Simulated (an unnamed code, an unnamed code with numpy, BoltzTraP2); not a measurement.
# NaLaTe2 (invented, CuAu-ordered zincblende type): electron mobility, acoustic against temperature, fitted and tested on a withheld row

System: NaLaTe2 (invented, CuAu-ordered zincblende type), 1 Na, 1 La and 2 Te in the cell, space group P-4m2. Cell as run: a = 5.008, b = 5.008, c = 7.169 Å, angles 90.0, 90.0, 90.0°, 4 atoms. From the study “NaLaTe2 (invented, CuAu-ordered zincblende type): polar coupling, polarons and model mobilities”.

Method: DFT PBEsol, scalar-relativistic, plane waves, PAW (unnamed code). Settings shared by all rows: cutoff 420 eV. The relaxation-time mobilities include in-scattering, computed again from the inputs after a first pass without it. The continuum model cannot tell whether a carrier traps itself on a few atoms, as holes do in many halides and oxides. Two models stand side by side: the polaron model dresses the carrier and counts polar modes alone, while the relaxation-time model keeps the bare mass and adds acoustic and impurity scattering, so their mobilities need not agree. Hellwarth's formula also reads low where kT is well under the phonon energy, by about 3kT/2ħω. These are closed-form models on parabolic, isotropic bands, good for trends.

Models at n = N_ionised = 1e16 cm^-3; no intervalley or optical deformation scattering.

The table, with one value held back:

```tsv
temperature (K)	electron mobility, acoustic (cm²/Vs)
100	3120
150	1700
200	1100
300	601
400	?
500	279
700	169
```

Q: Fit the rows given and predict the electron mobility, acoustic at temperature = 400 K.

**Law.** Phonon-limited mobilities often follow a power of the temperature over a limited range, a straight line of ln μ against ln T. Only rows from 200 K up are used. In symbols, ln μ = c0 + c1 ln T, with electron mobility, acoustic in cm²/Vs.

**Fit.** Least squares on 4 rows: the means are 5.94195 for ln T and 6.0407 for ln μ; the sums about the means are Sxx = 0.916402 and Sxy = -1.37115. So c1 = Sxy/Sxx = -1.4962 and c0 = 6.0407 − c1 × 5.94195 = 14.931.

```tsv
temperature (K)	ln T	ln μ	computed	fit	computed − fit
200	5.2983	7.0031	1100	1100.7	-0.7
300	5.7038	6.3986	601	600.0	1.0
500	6.2146	5.6312	279	279.4	-0.4
700	6.5511	5.1299	169	168.9	0.1
```

The exponent is c1 = -1.5, so μ goes as T^-1.5 over this range. This recovers the T^(−3/2) law that the deformation-potential formula has built in.

**Prediction.** At temperature = 400 K, ln T = 5.9915, the fit gives ln μ = 5.9665, so the law predicts 390.1 cm²/Vs. The computed value is 390 cm²/Vs, within one unit of its last digit of the prediction. The row lies between fitted rows, so this is an interpolation.

Wall times in the study that this comes from, which may hold more runs than are used here (PBEsol, NaLaTe2, 4 atoms), all on 2 threads of AMD EPYC 9R45 (Zen 5), shared host:

| program | run | k-mesh | cutoff | dense mesh | runs | wall time |
| --- | --- | --- | --- | --- | --- | --- |
| unnamed code | SCF | 4×4×4 | 420 eV | – | 2 | 1.4 to 1.6 s each |
| unnamed code | cell relaxation | 4×4×4 | 420 eV | – | 1 | 9.2 s |
| unnamed code | cell relaxation | 6×6×4 | 420 eV | – | 2 | 6 to 14 s each |
| unnamed code | SCF, dense-mesh levels and bands, from a saved state | 6×6×4 | 420 eV | 12×12×8 | 1 | 14 s |
| unnamed code | SCF and states at listed k-points, from a saved state | 6×6×4 | 420 eV | – | 3 | 4.8 to 16 s each |
| BoltzTraP2 | BoltzTraP2 interpolation and integration | – | – | 12×12×8 | 1 | 2.4 s |
| unnamed code | relaxation of atoms and states at listed k-points | 4×4×4 | 420 eV | – | 6 | 6.4 to 9.7 s each |
| unnamed code | DFPT phonons | 6×6×4 | 420 eV | – | 1 | 88 s |

[Launcher and loader lines and one remark on files are left out of these logs.]

[Logs are printed without paths, hosts, clocks, repeated set-up lines and the standing remarks that a program may print on its own settings, such as how far it seeks lower states.]

[Hosts, paths, dates, database ids (printed as entryN), source tags and the programs' standing remarks are cut or masked in the printed files.]
